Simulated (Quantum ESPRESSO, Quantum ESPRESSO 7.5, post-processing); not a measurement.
**1T-SnSSe, 1 layer: a series in the field along the normal**

What law, if any, do the results for 1T-SnSSe, 1 layer follow against the field along the normal?

Calculated with Quantum ESPRESSO 7.5; plane-wave DFT, PBE, PseudoDojo fully relativistic norm-conserving pseudopotentials (geometry by pw.x at PBE-D3(BJ), GBRV ultrasoft).

This is a report of a sequence of runs, with most program output left out.

### Step 1. The starting structure

The cell holds 3 atoms: 1 Se, 1 Sn and 1 S. Cell: a = 3.785 Å, b = 3.785 Å, c = 19.048 Å, α = 90.0°, β = 90.0°, γ = 120.0°. It derives from SnSSe. Vacuum lies along c.

Set-up: Cell and atoms are relaxed without a field with a D3(BJ) correction and then held. Sawtooth field with dipole correction, 17 Å of vacuum in the starting cell, Fermi-Dirac smearing of 0.002 Ry; bands along a path at each field. Spin-orbit coupling with fully relativistic files.

Members -0.1, 0.2 and -0.2 took the same steps and show in the table alone.

This sheet is a model structure: its symmetry is held, and its stability is not tested here.

### Step 2. Variable-cell relaxation of the reference

What the set-up leaves free in this member is relaxed.

Contents of ref.relax.in:

```
&control
  prefix = 'ref.relax'
  outdir = './out'
  pseudo_dir = './pseudo'
  nstep = 80
  forc_conv_thr = 0.0004
  calculation = 'vc-relax'
  etot_conv_thr = 1e-06
/
&system
  ibrav = 0
  nat = 3
  ntyp = 3
  ecutwfc = 50
  ecutrho = 250
  vdw_corr = 'grimme-d3'
  dftd3_version = 4
  occupations = 'smearing'
  smearing = 'fd'
  degauss = 0.004
/
&electrons
  conv_thr = 1e-09
  mixing_beta = 0.4
  electron_maxstep = 120
  mixing_mode = 'plain'
/
&ions
/
&cell
  cell_dofree = '2Dxy'
  press_conv_thr = 0.3
/
ATOMIC_SPECIES
  Se  78.9710  se_pbe_v1.uspp.F.UPF
  Sn  118.7100  sn_pbe_v1.4.uspp.F.UPF
  S   32.0600  s_pbe_v1.4.uspp.F.UPF
CELL_PARAMETERS angstrom
  3.78500000000000 0.00000000000000 0.00000000000000
  -1.89250000000000 3.27790615332410 0.00000000000000
  0.00000000000000 0.00000000000000 19.04787102000359
ATOMIC_POSITIONS crystal
  Se  0.666666666700 0.333333333300 0.446244096838
  Sn  0.000000000000 0.000000000000 0.506799096805
  S   0.333333333300 0.666666666700 0.553755903162
K_POINTS automatic
  12 12 1 0 0 0
```

Command:

```bash
> OMP_NUM_THREADS=1 mpirun -n 4 pw.x -nk 4 -in ref.relax.in > ref.relax.out
```

Elapsed: 6.2 min, on 4 MPI ranks of Arm Neoverse V1, shared host; peak memory 0.83 GiB.

Step by step:

```tsv
step	energy less that of the first step (eV)	largest force (eV/Å)	volume (Å³)
1	0.0000	5.1913	236.32
2	-1.2393	3.6654	243.91
3	-1.9930	2.3449	250.02
4	-2.4304	0.6466	255.94
5	-2.4698	0.2339	255.80
6	-2.5032	0.0515	253.57
7	-2.5503	0.2911	248.58
8	-2.6041	0.4244	241.20
9	-2.6537	0.3361	230.34
10	-2.6639	0.1158	228.31
11	-2.6651	0.0196	228.84
12	-2.6651	0.0086	228.90
13	-2.6529	0.0087	228.90
```

```tsv
cell as run	before	after	change
a (Å)	3.785	3.725	-1.6 %
b (Å)	3.785	3.725	-1.6 %
```

The atoms that moved most (Å, along periodic axes as changes of fractional coordinates times the final cell, across vacuum about the mean position):

```tsv
atom	dx	dy	dz	length
S3	0.000	0.000	0.542	0.542
Se1	0.000	0.000	-0.508	0.508
Sn2	0.000	0.000	-0.034	0.034
```

Final coordinates:

```
Se Sn S
1.0
     3.72505    0.00000    0.00000
    -1.86252    3.22599    0.00000
     0.00000    0.00000   19.04787
Se Sn S
1 1 1
Direct
  0.66667 0.33333 0.41958
  0.00000 0.00000 0.50503
  0.33333 0.66667 0.58219
```

 The last row is no step: it is a fresh SCF in the final cell with a new plane-wave basis, +12 meV from the row before, a sign that the cell is biased by the basis (Pulay stress).

Read from the output:

- free energy: -3089.4858 eV
- Fermi energy: -1.557 eV

### Step 3. Self-consistent run, 0 V/Å

The self-consistent run of this member.

Level of this step: plane-wave DFT, PBE, PseudoDojo fully relativistic norm-conserving pseudopotentials (Quantum ESPRESSO 7.5).

Contents of m0.scf.in:

```
&control
  prefix = 'm0.scf'
  outdir = './out'
  pseudo_dir = './pseudo'
  calculation = 'scf'
  tprnfor = .true.
  tefield = .true.
  dipfield = .true.
/
&system
  ibrav = 0
  nat = 3
  ntyp = 3
  ecutwfc = 78
  ecutrho = 312
  occupations = 'smearing'
  smearing = 'fd'
  degauss = 0.002
  edir = 3
  emaxpos = 0.97
  eopreg = 0.04
  eamp = 0.0
  noncolin = .true.
  lspinorb = .true.
  nbnd = 42
/
&electrons
  conv_thr = 1e-09
  mixing_beta = 0.4
  electron_maxstep = 120
  mixing_mode = 'plain'
/
ATOMIC_SPECIES
  Se  78.9710  Se.dojo-fr-pbe-0.4-standard.upf
  Sn  118.7100  Sn.dojo-fr-pbe-0.4-standard.upf
  S   32.0600  S.dojo-fr-pbe-0.4-standard.upf
CELL_PARAMETERS angstrom
  3.72504734600000 0.00000000000000 0.00000000000000
  -1.86252367300000 3.22598563200000 0.00000000000000
  0.00000000000000 0.00000000000000 19.04787102000000
ATOMIC_POSITIONS crystal
  Se  0.666666666700 0.333333333300 0.419577295000
  Sn  0.000000000000 0.000000000000 0.505032097400
  S   0.333333333300 0.666666666700 0.582189704500
K_POINTS automatic
  6 6 1 0 0 0
```

Command:

```bash
> OMP_NUM_THREADS=1 mpirun -n 4 pw.x -nk 2 -in m0.scf.in > m0.scf.out
```

Elapsed: 3 min, on 4 MPI ranks; peak memory 1.3 GiB; 12 min of CPU time.

Numbers from this step:

| Property | Result |
| --- | --- |
| free energy | -5743.1158 eV |
| Fermi energy | -1.170 eV |
| dipole along the normal | -0.02144 e·Å |
| valence top, on the run's zero | -1.528 eV |
| conduction bottom, on the run's zero | -0.7831 eV |
| gap by band count | 0.7448 eV |

### Step 4. Electrostatic potential, 0 V/Å

plot_num = 11 writes the bare and Hartree potential, from which vacuum levels or, in a crystal, the mean potential are read.

Contents of m0.pot.in:

```
&inputpp
  prefix = 'm0.scf'
  outdir = './out'
  filplot = 'm0.pot.dat'
  plot_num = 11
/
```

Command:

```bash
> OMP_NUM_THREADS=1 mpirun -n 4 pp.x -in m0.pot.in > m0.pot.out
```

Wall time 1 s (4 MPI ranks); peak memory 0.09 GiB; 3.8 s of CPU time.

This step gave:

| Quantity | Value |
| --- | --- |
| slope of the potential above | 1.57e-5 eV/Å |
| upper vacuum line continued to the top atoms, over the valence top | 6.094 eV |
| slope of the potential below | -1.93e-5 eV/Å |
| lower vacuum line continued to the bottom atoms, over the valence top | 5.771 eV |
| vacuum level at the upper face over the valence top of the mesh | 6.094 eV |
| vacuum level at the lower face over the valence top of the mesh | 5.772 eV |

Electrostatic potential energy of an electron, with the sawtooth; zero at the highest filled level of the SCF mesh. The potential energy, planar mean by z:

```tsv
z (Å)	potential energy, planar mean (eV)
0	5.85
1	5.77
2	5.77
3	5.77
4	5.77
5	5.77
6	5.66
7	3.51
8	-9.06
9	-5.65
10	-9.15
11	-8.85
12	3.84
13	5.99
14	6.09
15	6.09
16	6.09
17	6.09
18	6.09
```

### Step 5. Band structure, 0 V/Å

Bands along a path place the edges.

m0.bands.in is the input of step 3 with these lines changed:

```diff
@@ -1,7 +1,6 @@
 &control
-  prefix = 'm0.scf'
+  prefix = 'm0.bands'
   outdir = './out'
   pseudo_dir = './pseudo'
-  calculation = 'scf'
-  tprnfor = .true.
+  calculation = 'bands'
   tefield = .true.
@@ -27,6 +26,6 @@
 &electrons
-  conv_thr = 1e-09
+  conv_thr = 1e-07
   mixing_beta = 0.4
   electron_maxstep = 120
-  mixing_mode = 'plain'
+  mixing_mode = 'local-TF'
 /
@@ -44,3 +43,7 @@
   S   0.333333333300 0.666666666700 0.582189704500
-K_POINTS automatic
-  6 6 1 0 0 0
+K_POINTS crystal_b
+4
+  0.0000000000 0.0000000000 0.0000000000 10
+  0.5000000000 0.0000000000 0.0000000000 10
+  0.3333333333 0.3333333333 0.0000000000 10
+  0.0000000000 0.0000000000 0.0000000000 1
```

Command:

```bash
> cp -r out/m0.scf.save out/m0.bands.save
> cp out/m0.scf.xml out/m0.bands.xml
> OMP_NUM_THREADS=1 mpirun -n 4 pw.x -nk 4 -in m0.bands.in > m0.bands.out
```

Elapsed: 2.6 min, on 4 MPI ranks; peak memory 1 GiB.

Band numbers count within the set of bands kept for display. Electronic bands along the path, in eV, zero at the highest filled level of the SCF mesh; v1 is the highest filled band, c1 the lowest empty one:

```tsv
point	v4	v3	v2	v1	c1	c2	c3	c4
Γ	-0.28	-0.28	0.00	0.00	1.60	1.60	3.16	3.16
halfway	-1.20	-1.18	-0.36	-0.36	1.80	1.84	4.05	4.10
M	-1.08	-1.08	-0.62	-0.62	0.74	0.74	4.03	4.03
halfway	-1.29	-1.18	-1.02	-0.99	1.47	1.54	4.94	4.98
K	-1.34	-1.23	-1.12	-1.10	1.74	1.82	5.05	5.15
halfway	-1.33	-1.22	-0.80	-0.76	2.11	2.18	4.67	4.70
Γ	-0.28	-0.28	0.00	0.00	1.60	1.60	3.16	3.16
```

Along this path the valence top lies at Γ and the conduction bottom at M.

### Step 6. Ground state, 0.1 V/Å

m1.scf.in is the input of step 3 with these lines changed:

```diff
@@ -1,3 +1,3 @@
 &control
-  prefix = 'm0.scf'
+  prefix = 'm1.scf'
   outdir = './out'
@@ -21,3 +21,3 @@
   eopreg = 0.04
-  eamp = 0.0
+  eamp = 0.00194469
   noncolin = .true.
@@ -31,2 +31,3 @@
   mixing_mode = 'plain'
+  startingpot = 'file'
 /
```

Command:

```bash
> cp -r out/m0.scf.save out/m1.scf.save
> OMP_NUM_THREADS=1 mpirun -n 4 pw.x -nk 2 -in m1.scf.in > m1.scf.out
```

The job ended after 2.6 min (4 MPI ranks; peak memory 1.3 GiB; 11 min of CPU time).

This step gave:

| Item | Value |
| --- | --- |
| free energy | -5743.1153 eV |
| Fermi energy | -1.165 eV |
| dipole along the normal | 0.01216 e·Å |
| valence top, on the run's zero | -1.526 eV |
| conduction bottom, on the run's zero | -0.7738 eV |
| gap by band count | 0.7520 eV |

### Step 7. SCF with pw.x, 0.3 V/Å

m5.scf.in is the input of step 6 with these lines changed:

```diff
@@ -1,3 +1,3 @@
 &control
-  prefix = 'm1.scf'
+  prefix = 'm5.scf'
   outdir = './out'
@@ -21,3 +21,3 @@
   eopreg = 0.04
-  eamp = 0.00194469
+  eamp = 0.00583407
   noncolin = .true.
```

Command:

```bash
> cp -r out/m0.scf.save out/m5.scf.save
> OMP_NUM_THREADS=1 mpirun -n 4 pw.x -nk 2 -in m5.scf.in > m5.scf.out
```

The job ended after 3 min (4 MPI ranks; peak memory 1.3 GiB).

This step gave:

- free energy: -5743.1245 eV
- Fermi energy: -1.156 eV
- dipole along the normal: 0.07953 e·Å
- valence top, on the run's zero: -1.524 eV
- conduction bottom, on the run's zero: -0.7578 eV
- gap by band count: 0.7663 eV

### Step 8. Ground state, 0.4 V/Å

m6.scf.in is the input of step 7 with these lines changed:

```diff
@@ -1,3 +1,3 @@
 &control
-  prefix = 'm5.scf'
+  prefix = 'm6.scf'
   outdir = './out'
@@ -21,3 +21,3 @@
   eopreg = 0.04
-  eamp = 0.00583407
+  eamp = 0.00777876
   noncolin = .true.
```

Command:

```bash
> cp -r out/m0.scf.save out/m6.scf.save
> OMP_NUM_THREADS=1 mpirun -n 4 pw.x -nk 2 -in m6.scf.in > m6.scf.out
```

It took 3.2 min on 4 MPI ranks; peak memory 1.3 GiB; 13 min of CPU time.

Numbers from this step:

| Property | Result |
| --- | --- |
| free energy | -5743.1341 eV |
| Fermi energy | -1.153 eV |
| dipole along the normal | 0.1134 e·Å |
| valence top, on the run's zero | -1.525 eV |
| conduction bottom, on the run's zero | -0.7512 eV |
| gap by band count | 0.7734 eV |

### Step 9. The series side by side

The series in one table, energies over the lowest:

```tsv
the field along the normal	dipole (e Å)	gap along the path (eV)	upper vacuum line at the top atoms, over the zero (eV)	lower vacuum line at the bottom atoms, over the zero (eV)	energy (eV)
-0.2 V/Å	-0.08877	0.7303	6.265	5.547	0.0073
-0.1 V/Å	-0.05509	0.7374	6.179	5.659	0.0145
0 V/Å	-0.02144	0.7448	6.094	5.771	0.0184
0.1 V/Å	0.01216	0.7522	6.012	5.885	0.0188
0.2 V/Å	0.04593	0.7591	5.929	6.001	0.0159
0.3 V/Å	0.07953	0.7666	5.848	6.117	0.0096
0.4 V/Å	0.1134	0.7733	5.768	6.236	0.0000
```

### Step 10. The arithmetic

4πα/A = 180.95 × 0.3362 e Å²/V / 12.017 Å² = 5.06 Å.

In linear response the energy changes by −(p₀ + p)E/2: at 0.2 V/Å, −(-0.0214 + 0.0459) × 0.2/2 = -0.0024 eV; the runs give -0.0024 eV.

### Step 11. Results

```yaml
4pi_alpha_a_from_the_weak_fields: 5.06 Å
gap_along_the_path_at_minus_0p2_v_a_and_at_0p4_v_a: 0.73, 0.77 eV
upper_vacuum_line_at_the_top_atoms_over_the_zero_at_minus_0p2_v_a_and_at_0p4_v_a: 6.26, 5.77 eV
lower_vacuum_line_at_the_bottom_atoms_over_the_zero_at_minus_0p2_v_a_and_at_0p4_v_a: 5.55, 6.24 eV
```

The series holds 7 members; 4πα/A from the weak fields: 5.06 Å (PBE, PseudoDojo fully relativistic norm-conserving). The strongest fields leave the weak-field line by 0.3 % of the induced dipole. From -0.2 V/Å to 0.4 V/Å the gap along the path rises from 0.73 to 0.77 eV. From -0.2 V/Å to 0.4 V/Å the upper vacuum line at the top atoms, over the zero falls from 6.26 to 5.77 eV. From -0.2 V/Å to 0.4 V/Å the lower vacuum line at the bottom atoms, over the zero rises from 5.55 to 6.24 eV. Ions are held; semilocal gaps are too small; in strong fields empty levels can belong to the vacuum.

[Logs are printed without paths, hosts, clocks, repeated set-up lines and the standing remarks that a program may print on its own settings, such as how far it seeks lower states.]

[Hosts, paths, dates, database ids (printed as entryN), source tags and the programs' standing remarks are cut or masked in the printed files.]

[Maps of the electrostatic potential energy from the unnamed code leave out the sawtooth potential of an applied field or a dipole correction, so their vacuum need not be flat; planar profiles and work functions include it.]
